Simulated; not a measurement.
# Honeycomb InAs monolayer in a perpendicular field, part 2 of 3

Aim: how the honeycomb InAs monolayer screens a field along its normal, and what the field does to its bands. A positive field points along +c.

Plane-wave DFT, PBE-D3(BJ), built-in PAW.

So far. Step 2 (Relaxing the slab): The lattice constant a goes from 4.360 to 4.336 Å.

### 3. Atoms held, field 0

A sawtooth potential applies the field, turning back in the middle of the vacuum. With the dipole correction the typed value is the field outside the slab. The induced dipole is small, so the SCF threshold is tight.

The cell differs from the one that the last finished run ended in (c 32.360 → 18.668 Å).

File input.yaml:

```yaml
crystal:
  lattice:
    - [4.3363709668, 0.0, 0.0]
    - [-2.1681854834, 3.7554074175, 0.0]
    - [0.0, 0.0, 18.6678580674]
  atoms:
    - { symbol: As, position: [0.6666666667, 0.3333333333, 0.4821120863] }
    - { symbol: In, position: [0.3333333333, 0.6666666667, 0.5178879137] }
kpoints:
  mp_grid: { grid: [12, 12, 1] }
  band_path:
    path: [[0, 0, 0], [0.5, 0, 0], [0.33333333, 0.33333333, 0], [0, 0, 0]]
    npoints: 16
hamiltonian:
  xc: pbe
  dispersion: d3bj
scf:
  occupations: { method: fermi_dirac, width: 0.02585 }
  convergence: { dr2_threshold: 1.0e-10 }
efield:
  axis: 3
  dipole_correction: true
  ramp_position: 0.97
  ramp_width: 0.06
  amplitude: 0
output:
  dos: { projected: true, e_range: [-6, 5] }
  write_potential: true
  write_density: true
  volumetric_format: npy
  elf: true
```

The run is started by

```
$ dft run input.yaml --threads 2 --pin off --max-ram 3072MiB --backend cpu --events-out ev --progress --plain --runs-dir out
```

Numbers of over 12 decimals in the logs are rounded to 6 here.

Output:

```text
[...]
Crystal: 2 atoms, lattice volume = 304.003 Å³
Basis set: ecut = 420 eV, 5985 PW (Γ)
Bands: 18, of which v1, the nominal top of the filled ones, is band 14 counted from 1 (13 counted from 0)
Symmetry: 6 space group operations
[...]
k-points: 19 of 144 (time reversal used)
[...]
SCF iter   1: F=—  HF=-10453.928116 eV  |F-HF|=—  |Δ(HF+E_count)|=         —  Δρ=1.73e-3  dr2=1.51e-2  ethr=1.77e-3  p=0.071 e·Å  D=4.22e-2 V/Å  ΔV_dip=-0.79 eV  dr2_dipole=1.74e-5  V_vac-E_F(+/−)=4.08/4.87 eV  ⟨swp⟩=6.8  Hψ=2030  notcnv=0
efield: sawtooth ramp at fractional position 0.9700 (set: `efield.ramp_position`, or a place that a band, a saddle search or an elastic batch's reference lends), width 0.0600; the density the first Hamiltonian is built on has a dipole p = 0.071 e·Å; the dipole correction subtracts the counter field D = 4.22e-2 V/Å, which shifts the + side's vacuum level by -0.79 eV against the − side's; the planar-averaged density in the ramp window peaks in size at 6.5e-6 e/Å³
[...]
SCF iter   2: F=—  HF=-10453.929977 eV  |F-HF|=—  |Δ(HF+E_count)|=   1.86e-3  Δρ=7.60e-4  dr2=3.49e-3  ethr=5.38e-5  p=0.071 e·Å  D=4.24e-2 V/Å  ΔV_dip=-0.79 eV  dr2_dipole=5.51e-4  V_vac-E_F(+/−)=4.15/4.94 eV  ⟨swp⟩=3.2  Hψ=698  notcnv=0
[...]
SCF iter   9: F=-10453.931454 eV  HF=-10453.931454 eV  |F-HF|=5.09e-11  |Δ(HF+E_count)|=   1.00e-9  Δρ=1.21e-7  dr2=4.58e-11  ethr=1.00e-12  p=0.086 e·Å  D=5.15e-2 V/Å  ΔV_dip=-0.96 eV  dr2_dipole=3.40e-12  V_vac-E_F(+/−)=4.08/5.04 eV  ⟨swp⟩=3.5  Hψ=1310  notcnv=0
SCF 1 converged in 9 iterations: F = -10453.931454 eV  dr2 = 4.58e-11
[...]
NSCF: frozen V_eff on 49 k-points
efield: sawtooth ramp at fractional position 0.9700 (kept from the solve that this one continues, or follows in the run), width 0.0600; the density the first Hamiltonian is built on has a dipole p = 0.086 e·Å; the dipole correction subtracts the counter field D = 5.15e-2 V/Å, which shifts the + side's vacuum level by -0.96 eV against the − side's; the planar-averaged density in the ramp window peaks in size at 1.7e-8 e/Å³
WARN: The output density's exchange-correlation potential varies sharply where the density is thin. Do not read a vacuum level from v_tot or v_xc, or from such a field of the output density. On a cell that repeats whose density bears no net charge and no dipole along the vacuum's axis use v_es (v_loc + v_h of the components); under efield.dipole_correction with no amplitude use v_es + v_field, which holds any externa [...]
SCF converged after 9 iterations
Free energy (F): -10453.931454 eV
[...]
Internal energy: -10453.931454 eV  (E = F + TS)
E sigma→0 (E₀):  -10453.931454 eV
Fermi energy:    -2.313586 eV
Dipole field:    D = 0.051458 V/Å  (p = 0.086451 e·Å, saw-weighted, corrected)
Work function:   Φ+ = 4.0829 eV   Φ− = 5.0435 eV
Levels:          The Fermi level and band energies are counted from a zero that moves with the ramp; work functions are not
[...]
--- Band table (eV; the first three rows and the last of 19) ---
  k-point 0: bands = [... 10 lower, -13.1510, -5.0333, -2.7540, -2.7540, -1.8975, 0.4383, 2.0142, 2.2472]
  k-point 1: bands = [... 10 lower, -13.0976, -5.0914, -3.3711, -2.8667, -1.2744, 0.5148, 2.0237, 2.1138]
  k-point 2: bands = [... 10 lower, -12.9429, -5.4523, -3.8936, -3.1417, -0.6625, 0.6455, 1.9094, 2.3152]
  k-point 18: bands = [... 10 lower, -11.8967, -7.7607, -5.3229, -2.7938, -0.9694, 2.3344, 2.9854, 3.4609]
```

Run time: 11 s. Hardware: 2 threads of Arm Neoverse V1, shared host; peak memory 0.5 GiB; 22 s of CPU time.

This step gave:

| Item | Value |
| --- | --- |
| dipole along the normal | 0.08645 e·Å |
| gap along the path | 0.8566 eV |
| smallest direct gap along the path | 0.8566 eV |
| step between the vacuum levels | -0.9606 eV |
| ionisation energy, upper face | 4.523 eV |
| electron affinity, upper face | 3.667 eV |
| ionisation energy, lower face | 5.484 eV |
| gap, the smaller of path and mesh | 0.8566 eV |

Running mean over a fixed 2.5 Å (it still follows the layers) of the planar mean; the ramp of the sawtooth is left out. Electron's electrostatic potential energy less the Fermi level against z:

```
z (Å)  electron's electrostatic potential energy less the Fermi level (eV)
 2.84                                                                 5.04
 3.29                                                                 5.04
 3.73                                                                 5.04
 4.18                                                                 5.04
 4.63                                                                 5.04
 5.08                                                                 5.04
 5.53                                                                 5.03
 5.97                                                                 5.00
 6.42                                                                 4.90
 6.87                                                                 4.56
 7.32                                                                 3.65
 7.77                                                                 2.26
 8.21                                                                0.155
 8.66                                                                -2.06
 9.11                                                                -3.41
 9.56                                                                -3.59
10.01                                                                -2.84
10.45                                                                -1.45
10.90                                                                0.655
11.35                                                                 2.54
11.80                                                                 3.57
12.25                                                                 3.92
12.69                                                                 4.03
13.14                                                                 4.07
13.59                                                                 4.08
14.04                                                                 4.08
14.49                                                                 4.08
14.93                                                                 4.08
15.38                                                                 4.08
15.83                                                                 4.08
```

The density of states has structure finer than the step of the table below, so its rows give means over 0.25 eV, whole bins alone (the curve runs from -6 to 2.41 eV). Peaks (eV: height): -5.390: 5.68, -2.770: 1.83, -1.590: 7.75, -0.870: 3.17, 1.390: 5.50.

Density of states against energy, zero at the Fermi level of the run, which the smearing sets inside the gap; means over each step:

```
energy (eV)  density of states (states/eV a cell)
      -5.75                                     0
      -5.50                                  1.05
      -5.25                                  1.87
      -5.00                                 0.963
      -4.75                                 0.686
      -4.50                                 0.573
      -4.25                                 0.479
      -4.00                                 0.415
      -3.75                                 0.383
      -3.50                                 0.357
      -3.25                                 0.333
      -3.00                                 0.624
      -2.75                                 0.980
      -2.50                                 0.729
      -2.25                                 0.815
      -2.00                                  1.00
      -1.75                                  1.64
      -1.50                                  2.47
      -1.25                                  2.70
      -1.00                                  2.57
      -0.75                                  2.21
      -0.50                                 0.865
      -0.25                                     0
       0.00                                     0
       0.25                                     0
       0.50                                0.0188
       0.75                                0.0717
       1.00                                 0.133
       1.25                                 0.761
       1.50                                  2.93
       1.75                                  2.52
       2.00                                  1.39
       2.25                                0.0731
```

Projected DOS per atom over height of the atomic layer and energy from the Fermi level. Layers: As In from below.

Ten even steps from '0' (0.00 states/eV) to '9' (1.88 states/eV), each cell a mean:
```
00
55
59
00
00
00
00
20
92
93
84
31
21
22
11
00
11
11
11
22
34
00
```
Columns: height of the atomic layer (Å) from 9 to 9.67; rows upwards: energy from the Fermi level (eV) from -5.96 to 2.41.

The electronic bands at the labelled points (eV, zero at the Fermi level of the run, which the smearing sets inside the gap):

```
  point  band 12  band 13  band 14  band 15  band 16  band 17  band 18
      Γ    -2.72    -0.44    -0.44     0.42     2.75     4.33     4.56
halfway    -3.88    -1.57    -1.15     1.82     2.85     4.45     5.01
      M    -5.44    -1.67    -0.90     1.27     2.30     5.33     6.17
halfway    -5.42    -2.47    -0.67     1.39     3.46     5.22     5.92
      K    -5.45    -3.01    -0.48     1.34     4.65     5.30     5.77
halfway    -4.18    -1.67    -1.41     2.06     3.53     4.07     4.96
      Γ    -2.72    -0.44    -0.44     0.42     2.75     4.33     4.56
```

The electronic bands as a text plot (rows in eV, shown from -5.4 to 4.4 only):

```
    4.2 |++++++++++                  +         +++++++   ++++++++
    3.8 |                           +            +++  +++
    3.4 |                         ++                +++++
    3.0 |  +++++++++             +                       ++++++
    2.6 |++         ++++++     ++                              ++
    2.2 |                 +++++                    ++++++
    1.7 |      +++++++++                       ++++      +++
    1.3 |   +++         +++++++++++++++++++++++             +
    0.9 |  +                                                 ++
    0.5 |++                                                    ++
    0.1 |
   -0.3 |***                           *****                   **
   -0.7 | *******           ***********     ****          ******
   -1.1 |   *    **** ******                    ****   ***  ***
   -1.5 |    ******************                     ********
   -2.0 |                      ***               ***
   -2.4 |                         **            *
   -2.8 |******                     ****  ******            *****
   -3.2 |      **                       **               ***
   -3.6 |        **                                    **
   -4.0 |          **                               ***
   -4.4 |            *                             *
   -4.8 |             ***                       ***
   -5.2 |                ***********************
         Γ                   M           K                      Γ
```

Electrostatic potential energy in the ca plane at fractional y = 0.333, with atoms of As within 0.2 Å of it. With pseudopotentials it is smooth inside the atoms' cores, unlike the true potential.

Ten even steps from '0' (-8.7 eV) to '9' (2.6 eV), each cell a mean:
```
99999999999999999997423688999999999999999999
99999999999999999972010279999999999999999999
99999999999999999960483069999999999999999999
99999999999999999950594069999999999999999999
99999999999999999971010179999999999999999999
99999999999999999986212589999999999999999999
99999999999999999998755578899999999999999999
99999999999999999998754457889999999999999999
99999999999999999998754457889999999999999999
99999999999999999998765568899999999999999999
```
Columns run along c (18.7 Å; values clipped at the 3rd and 97th percentile), rows up along a (4.3 Å). Atoms in or near the plane, at fractional coordinates: As at (0.48, 0.67).

ELF in the ca plane at fractional y = 0.333, with atoms of As within 0.2 Å of it. It is the smooth field of the valence electrons, not physical close to the nuclei.

Values, 6 rows by 16 columns, each cell a mean:
```
0.00 0.00 0.00 0.00 0.00 0.10 0.53 0.67 0.60 0.33 0.06 0.00 0.00 0.00 0.00 0.00
0.00 0.00 0.00 0.00 0.01 0.23 0.74 0.47 0.52 0.40 0.09 0.01 0.00 0.00 0.00 0.00
0.00 0.00 0.00 0.00 0.01 0.20 0.72 0.54 0.56 0.39 0.09 0.01 0.00 0.00 0.00 0.00
0.00 0.00 0.00 0.00 0.00 0.06 0.41 0.61 0.54 0.30 0.05 0.00 0.00 0.00 0.00 0.00
0.00 0.00 0.00 0.00 0.00 0.01 0.06 0.22 0.29 0.23 0.04 0.00 0.00 0.00 0.00 0.00
0.00 0.00 0.00 0.00 0.00 0.01 0.11 0.30 0.33 0.24 0.04 0.00 0.00 0.00 0.00 0.00
```
Columns run along c (18.7 Å), rows up along a (4.3 Å). Atoms in or near the plane, at fractional coordinates: As at (0.48, 0.67).

Valence density in the ca plane at fractional y = 0.333, with atoms of As within 0.2 Å of it. It is the smooth field of the valence electrons, not physical close to the nuclei.

Ten steps, logarithmic in the rise over the least value, from '0' (0 e/Å³) to '9' (22 e/Å³), each cell a mean:
```
00000000000000000001122100000000000000000000
00000000000000000012453210000000000000000000
00000000000000000013797210000000000000000000
00000000000000000013897310000000000000000000
00000000000000000012464210000000000000000000
00000000000000000001222100000000000000000000
00000000000000000000111100000000000000000000
00000000000000000000011100000000000000000000
00000000000000000000001100000000000000000000
00000000000000000000011100000000000000000000
```
Columns run along c (18.7 Å), rows up along a (4.3 Å). Atoms in or near the plane, at fractional coordinates: As at (0.48, 0.67).

The gap is 0.86 eV, with the valence edge 4.52 eV and the conduction edge 3.67 eV under the upper vacuum level.

### 4. Atoms held, field 0.1 V/Å

Edit input.yaml of step 3 so:

```diff
@@ -24,5 +24,4 @@
   ramp_width: 0.06
-  amplitude: 0
+  amplitude: 0.1
 output:
-  dos: { projected: true, e_range: [-6, 5] }
   write_potential: true
@@ -30,2 +29 @@
   volumetric_format: npy
-  elf: true
```

Output:

```text
[...]
Crystal: 2 atoms, lattice volume = 304.003 Å³
Basis set: ecut = 420 eV, 5985 PW (Γ)
Bands: 18, of which v1, the nominal top of the filled ones, is band 14 counted from 1 (13 counted from 0)
Symmetry: 6 space group operations
[...]
k-points: 19 of 144 (time reversal used)
[...]
--- Band table (eV; the first three rows and the last of 19) ---
  k-point 0: bands = [... 10 lower, -13.1462, -5.0209, -2.7500, -2.7500, -1.9029, 0.5184, 2.1122, 2.2522]
  k-point 1: bands = [... 10 lower, -13.0928, -5.0793, -3.3696, -2.8626, -1.2762, 0.5927, 2.0285, 2.2315]
  k-point 2: bands = [... 10 lower, -12.9380, -5.4427, -3.8905, -3.1376, -0.6589, 0.7053, 1.9383, 2.4159]
  k-point 18: bands = [... 10 lower, -11.8913, -7.7561, -5.3187, -2.7917, -0.9506, 2.3614, 2.9819, 3.5078]
[key lines of the parts left out:]
SCF converged after 10 iterations
Free energy (F): -10453.941627 eV
Fermi energy:    -2.314457 eV
Dipole field:    D = 0.069645 V/Å  (p = 0.117005 e·Å, saw-weighted, corrected)
```

The job ended after 12 s (2 threads; peak memory 0.48 GiB; 23 s of CPU time).

The dipole is 0.117 e·Å, 0.0306 e·Å from its value without field, and the gap 0.847 eV.

(Continued in part 3 of 3.)

[Logs are printed without paths, hosts, clocks, repeated set-up lines and the standing remarks that a program may print on its own settings, such as how far it seeks lower states.]

[Hosts, paths, dates, database ids (printed as entryN), source tags and the programs' standing remarks are cut or masked in the printed files.]

[Maps of the electrostatic potential energy from the program leave out the sawtooth potential of an applied field or a dipole correction, so their vacuum need not be flat; planar profiles and work functions include it.]

[The density of states shown here was stored with 400 of the rows of the run's finer table, so its peaks can read low, often by over a quarter, or be missed, and its means over a window can be off by a tenth or more.]
